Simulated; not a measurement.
# How fast states decay through CsNaAg2O4, part 2 of 3

Wanted: the relaxed cell of CsNaAg2O4, its band edges and its decay constants. It is built by putting Na for part of the Cs in the CsAgO2 structure of space group Cmcm, with the volume rescaled by atomic radii. The parent structure comes from the Materials Project.

PBE DFT, plane waves, PAW files (the session's first sound run).

So far, gap on the k-mesh (eV): step 3 (the bulk crystal and its band edges) 0.764; step 4 (complex bands, plane (001), k-mesh 4×6×6) 0.764.

The structure was built from a prototype and need not be the compound's stable phase.

## (5) Complex bands, plane (100), k-mesh 6×6×4

The same for the (100) plane, at (0, 0) and (-0.5, 0), to see how the decay depends on direction.

File input.yaml:

```yaml
crystal:
  lattice:
    - [6.53146826, 0.0, 0.0]
    - [1.937582049, 4.642874876, 0.0]
    - [0.0, 0.0, 5.994449574]
  atoms:
    - { symbol: Cs, position: [0.393885376, 0.303057312, 0.75] }
    - { symbol: Na, position: [0.54682928, 0.72658536, 0.25] }
    - { symbol: Ag, position: [0.0108446606, 0.9945776697, 0.25] }
    - { symbol: Ag, position: [0.0064556718, 0.9967721641, 0.75] }
    - { symbol: O, position: [0.2354399274, 0.8822800363, 0.4986863606] }
    - { symbol: O, position: [0.7855525786, 0.1072237107, 0.0046960015] }
    - { symbol: O, position: [0.7855525786, 0.1072237107, 0.4953039985] }
    - { symbol: O, position: [0.2354399274, 0.8822800363, 0.0013136394] }
kpoints:
  mp_grid: { grid: [6, 6, 4] }
scf:
  occupations: { method: fixed }
hamiltonian:
  xc: pbe
output:
  eigenvalues: true
  transmission:
    leads: [[0, 0]]
    kpoints: [[0.0, 0.0], [-0.5, 0.0]]
    e_range: [-1.0, 1.76]
    de: 0.06
```

Started as:

```
$ dft run input.yaml --threads 2 --pin off --max-ram 4096MiB --backend cpu --events-out ev --progress --plain --runs-dir out
```

Elapsed: 76 s, on 2 threads of Intel Xeon Platinum 8259CL at 2.50GHz (Skylake/Cascade Lake), shared host; peak memory 1 GiB.

This step gave:

| Property | Result |
| --- | --- |
| decay constant at the filling level, zone centre | 0.2755 Å⁻¹ |
| decay constant at the filling level, slowest listed point | 0.1921 Å⁻¹ |

K parallel (0, 0); values up to 1.5 1/Å, a degenerate pair printed once or twice; energies at which all values exceed this have no row. Im kz of the slowest decaying states against energy, zero at the highest filled level on the SCF mesh:

```
energy (eV)  decay 1 (Å⁻¹)  decay 2 (Å⁻¹)  decay 3 (Å⁻¹)  decay 4 (Å⁻¹)
      -1.00         0.0974          0.271          0.780          0.919
      -0.88         0.0314          0.219          0.301          0.780
      -0.70          0.328          0.329          0.775          0.893
      -0.58         0.0482          0.339          0.393          0.687
      -0.46         0.0592          0.344          0.459          0.624
      -0.28          0.349          0.530          0.556          0.833
      -0.16          0.349          0.491          0.608          0.807
      -0.04         0.0717          0.333          0.361          0.469
       0.02          0.143          0.322          0.369          0.461
       0.08          0.209          0.313          0.373          0.454
       0.26          0.291          0.314          0.344          0.374
       0.38          0.276          0.357          0.368          0.413
       0.50          0.259          0.359          0.395          0.424
       0.68          0.227          0.336          0.414          0.443
       0.80          0.198          0.315          0.407          0.471
       0.92          0.156          0.287          0.400          0.496
       1.04         0.0723          0.252          0.392          0.519
       1.22          0.180          0.379          0.548          0.684
       1.34          0.106          0.369          0.566          0.710
       1.46          0.358          0.582          0.734          0.795
       1.64          0.230          0.340          0.604          0.766
       1.76          0.290          0.328          0.616          0.786
```

K parallel (0, 0). The Re kz of states that move upwards by energy, zero at the highest filled level on the SCF mesh:

```
energy (eV)  channel 1 (Å⁻¹)  channel 2 (Å⁻¹)
      -1.00            0.212            0.475
      -0.88            0.305                -
      -0.76           -0.510            0.388
      -0.58           -0.420                -
      -0.46           -0.361                -
      -0.34           -0.438           -0.296
      -0.22           -0.336           -0.219
      -0.10           -0.214           -0.107
       0.02                -                -
       0.08                -                -
       0.20                -                -
       0.32                -                -
       0.44                -                -
       0.56                -                -
       0.68                -                -
       0.86                -                -
       0.98                -                -
       1.10           -0.442                -
       1.22           -0.327                -
       1.34           -0.224                -
       1.52           -0.376                -
       1.64           -0.309                -
       1.76           -0.251                -
```

K parallel (-0.5, 0); values up to 1.5 1/Å, a degenerate pair printed once or twice; energies at which all values exceed this have no row. Table of Im kz of the slowest decaying states by energy, zero at the highest filled level on the SCF mesh:

```
energy (eV)  decay 1 (Å⁻¹)  decay 2 (Å⁻¹)  decay 3 (Å⁻¹)  decay 4 (Å⁻¹)
      -1.00         0.0686         0.0702          0.252          0.846
      -0.88          0.105          0.181          0.284          0.851
      -0.76          0.105          0.240          0.309          0.855
      -0.64         0.0578          0.288          0.325          0.858
      -0.58         0.0161          0.312          0.329          0.860
      -0.46        0.00681          0.330          0.359          0.862
      -0.34          0.305          0.352          0.402          0.865
      -0.22          0.279          0.372          0.439          0.829
      -0.10         0.0972          0.262          0.380          0.474
       0.02          0.247          0.262          0.381          0.506
       0.08          0.240          0.311          0.380          0.522
       0.20          0.223          0.376          0.389          0.552
       0.32          0.203          0.368          0.451          0.581
       0.44          0.179          0.357          0.504          0.609
       0.56          0.147          0.342          0.551          0.636
       0.68         0.0981          0.324          0.594          0.662
       0.74         0.0528          0.313          0.603          0.625
       0.86          0.288          0.606          0.699          0.700
       0.98          0.255          0.620          0.712          0.725
       1.10          0.213          0.635          0.704          0.750
       1.22          0.156          0.648          0.697          0.727
       1.34         0.0433          0.661          0.691          0.722
       1.40         0.0424          0.666          0.688          0.722
       1.52          0.175          0.677          0.682          0.723
       1.64          0.239          0.677          0.686          0.726
       1.76          0.285          0.673          0.695          0.729
```

K parallel (-0.5, 0). Table of Re kz of states that move upwards by energy, zero at the highest filled level on the SCF mesh:

```
energy (eV)  channel 1 (Å⁻¹)  channel 2 (Å⁻¹)
      -1.00           0.0343                -
      -0.94            0.153                -
      -0.88            0.217                -
      -0.76            0.317                -
      -0.70            0.362                -
      -0.64            0.406                -
      -0.58                -                -
      -0.46           -0.362                -
      -0.40           -0.473           -0.315
      -0.34           -0.423           -0.266
      -0.28           -0.369           -0.213
      -0.16           -0.220          -0.0564
      -0.10                -                -
      -0.04                -                -
       0.02                -                -
       0.14                -                -
       0.20                -                -
       0.26                -                -
       0.32                -                -
       0.44                -                -
       0.50                -                -
       0.56                -                -
       0.62                -                -
       0.74                -                -
       0.80           -0.455                -
       0.86           -0.410                -
       0.92           -0.375                -
       1.04           -0.312                -
       1.10           -0.281                -
       1.16           -0.248                -
       1.22           -0.212                -
       1.34           -0.115                -
       1.40           -0.426                -
       1.46           -0.378                -
       1.52           -0.341                -
       1.64           -0.282                -
       1.70           -0.255                -
       1.76           -0.230                -
```

At the listed wavevectors the last open channel is at -0.04 eV and the next at +0.80 eV on the grid. At +0.38 eV, the grid energy nearest the filling level (the middle of the gap on the SCF mesh), the slowest state at the listed wavevectors decays with κ = 0.192 Å⁻¹, its amplitude falling by e over 5.2 Å; the first such run, plane (001), gave 0.304 Å⁻¹.

## (6) Band edges at another level

This step: LDA DFT, plane waves, PAW files.

The edges again with LDA, at the same atoms.

File input.yaml:

```yaml
crystal:
  lattice:
    - [2.5154776537, -6.0276404842, 0.0]
    - [2.5154776537, 6.0276404842, 0.0]
    - [0.0, 0.0, 5.9944495744]
  atoms:
    - { symbol: Cs, position: [0.696942688, 0.303057312, 0.75] }
    - { symbol: Na, position: [0.27341464, 0.72658536, 0.25] }
    - { symbol: Ag, position: [0.0054223303, 0.9945776697, 0.25] }
    - { symbol: Ag, position: [1.0032278359, -0.0032278359, 0.75] }
    - { symbol: O, position: [0.1177199637, 0.8822800363, 0.4986863606] }
    - { symbol: O, position: [0.8927762893, 0.1072237107, 0.0046960015] }
    - { symbol: O, position: [0.8927762893, 0.1072237107, 0.4953039985] }
    - { symbol: O, position: [0.1177199637, 0.8822800363, 1.0013136394] }
kpoints:
  mp_grid: { grid: [6, 6, 4] }
  band_path: { path: [VBM, CBM], npoints: 30 }
scf:
  occupations: { method: fixed }
hamiltonian:
  xc: lda
output:
  eigenvalues: true
```

Wall time 88 s (2 threads); peak memory 0.63 GiB; 2.9 min of CPU time.

Numbers from this step:

```yaml
free_energy: -24103.2483 eV
fermi_energy: 3.646 eV
gap_on_the_k_mesh: 0.6622 eV
gap_on_path: 0.6622 eV, by band count; negative where bands overlap
direct_gap_on_path: 1.101 eV
edge_places_on_path: 0, 0.9839 1/A along the path
```

Electronic bands along the path, in eV, zero at the Fermi level (highest filled level under fixed occupations); v1 is the highest filled band, c1 the lowest empty one:

```
  point     v4     v3     v2     v1    c1    c2    c3    c4
    VBM  -1.21  -1.01  -0.19   0.00  1.37  2.01  3.42  4.93
halfway  -1.09  -0.81  -0.31  -0.28  1.11  1.68  4.31  5.06
    CBM  -1.08  -0.62  -0.49  -0.46  0.66  1.25  4.38  5.00
```

The searched edges give 0.662 eV, as on the mesh.

Between step 3 and this run (LDA) the value for the gap on the k-mesh moves from 0.764 eV to 0.662 eV.

## (7) Complex bands at another level

This step: LDA DFT, plane waves, PAW files; complex bands by layer matching along the plane's normal.

The complex bands at that level, over its own gap, at (0, 0) and (-0.5, 0).

File input.yaml:

```yaml
crystal:
  lattice:
    - [5.994449574, 0.0, 0.0]
    - [0.0, 5.030955307, 0.0]
    - [0.0, 2.515477654, 6.027640484]
  atoms:
    - { symbol: Cs, position: [0.75, 0.696942688, 0.606114624] }
    - { symbol: Na, position: [0.25, 0.27341464, 0.45317072] }
    - { symbol: Ag, position: [0.25, 0.0054223303, 0.9891553394] }
    - { symbol: Ag, position: [0.75, 0.0032278359, 0.9935443282] }
    - { symbol: O, position: [0.4986863606, 0.1177199637, 0.7645600726] }
    - { symbol: O, position: [0.0046960015, 0.8927762893, 0.2144474214] }
    - { symbol: O, position: [0.4953039985, 0.8927762893, 0.2144474214] }
    - { symbol: O, position: [0.0013136394, 0.1177199637, 0.7645600726] }
kpoints:
  mp_grid: { grid: [4, 6, 6] }
scf:
  occupations: { method: fixed }
hamiltonian:
  xc: lda
output:
  eigenvalues: true
  transmission:
    leads: [[0, 0]]
    kpoints: [[0.0, 0.0], [-0.5, 0.0]]
    e_range: [-1.0, 1.66]
    de: 0.07
```

Wall time 63 s (2 threads); peak memory 0.99 GiB.

This step gave:

- level to which the leads are filled: 0.3311 eV from the Fermi level
- decay constant at the filling level, zone centre: 0.4073 Å⁻¹
- decay constant at the filling level, slowest listed point: 0.2892 Å⁻¹

K parallel (0, 0); values up to 1.5 1/Å, a degenerate pair printed once or twice; energies at which all values exceed this have no row. Im kz of the slowest decaying states against energy, zero at the highest filled level on the SCF mesh:

```
energy (eV)  decay 1 (Å⁻¹)  decay 2 (Å⁻¹)  decay 3 (Å⁻¹)  decay 4 (Å⁻¹)
      -1.00          0.128          0.260          0.478          0.590
      -0.86          0.277          0.311          0.492          0.617
      -0.72          0.325          0.343          0.497          0.636
      -0.58          0.337          0.366          0.491          0.651
      -0.44          0.321          0.382          0.468          0.661
      -0.30          0.268          0.394          0.411          0.655
      -0.23          0.212          0.355          0.398          0.650
      -0.09          0.404          0.641          0.676          0.774
      -0.02          0.256          0.406          0.635          0.676
       0.05          0.236          0.386          0.407          0.629
       0.19          0.383          0.408          0.513          0.615
       0.33          0.407          0.469          0.587          0.598
       0.47          0.404          0.533          0.579          0.638
       0.61          0.400          0.555          0.583          0.661
       0.75          0.394          0.525          0.625          0.652
       0.89          0.386          0.488          0.640          0.661
       0.96          0.381          0.464          0.633          0.678
       1.10          0.371          0.399          0.615          0.708
       1.24          0.275          0.359          0.592          0.730
       1.38          0.345          0.559          0.722          0.759
       1.52          0.329          0.394          0.490          0.715
       1.66          0.311          0.478          0.707          0.778
```

K parallel (-0.5, 0); values up to 1.5 1/Å, a degenerate pair printed once or twice; energies at which all values exceed this have no row. The Im kz of the slowest decaying states by energy, zero at the highest filled level on the SCF mesh:

```
energy (eV)  decay 1 (Å⁻¹)  decay 2 (Å⁻¹)  decay 3 (Å⁻¹)  decay 4 (Å⁻¹)
      -1.00          0.263          0.353          0.473          0.535
      -0.79         0.0655          0.212          0.348          0.545
      -0.65          0.117          0.372          0.577          0.606
      -0.44          0.210          0.386          0.616          0.626
      -0.23          0.382          0.443          0.624          0.635
      -0.02          0.363          0.556          0.633          0.698
       0.12          0.341          0.609          0.624          0.687
       0.33          0.289          0.598          0.671          0.690
       0.54          0.191          0.563          0.707          0.718
       0.68          0.535          0.719          0.744          0.770
       0.89          0.484          0.737          0.777          0.787
       1.10          0.195          0.404          0.753          0.803
       1.31          0.295          0.412          0.768          0.818
       1.45          0.290          0.335          0.464          0.778
       1.66          0.362          0.377          0.496          0.791
```

At the listed wavevectors the last open channel is at -0.02 eV and the next at +0.68 eV on the grid. At +0.33 eV, the grid energy nearest the filling level (the middle of the gap on the SCF mesh), the slowest state at the listed wavevectors decays with κ = 0.289 Å⁻¹, its amplitude falling by e over 3.5 Å; the first such run, plane (001), gave 0.304 Å⁻¹ over as many of its listed wavevectors.

[end of part 2 of 3]

[Logs are printed without paths, hosts, clocks, repeated set-up lines and the standing remarks that a program may print on its own settings, such as how far it seeks lower states.]

[Hosts, paths, dates, database ids (printed as entryN), source tags and the programs' standing remarks are cut or masked in the printed files.]
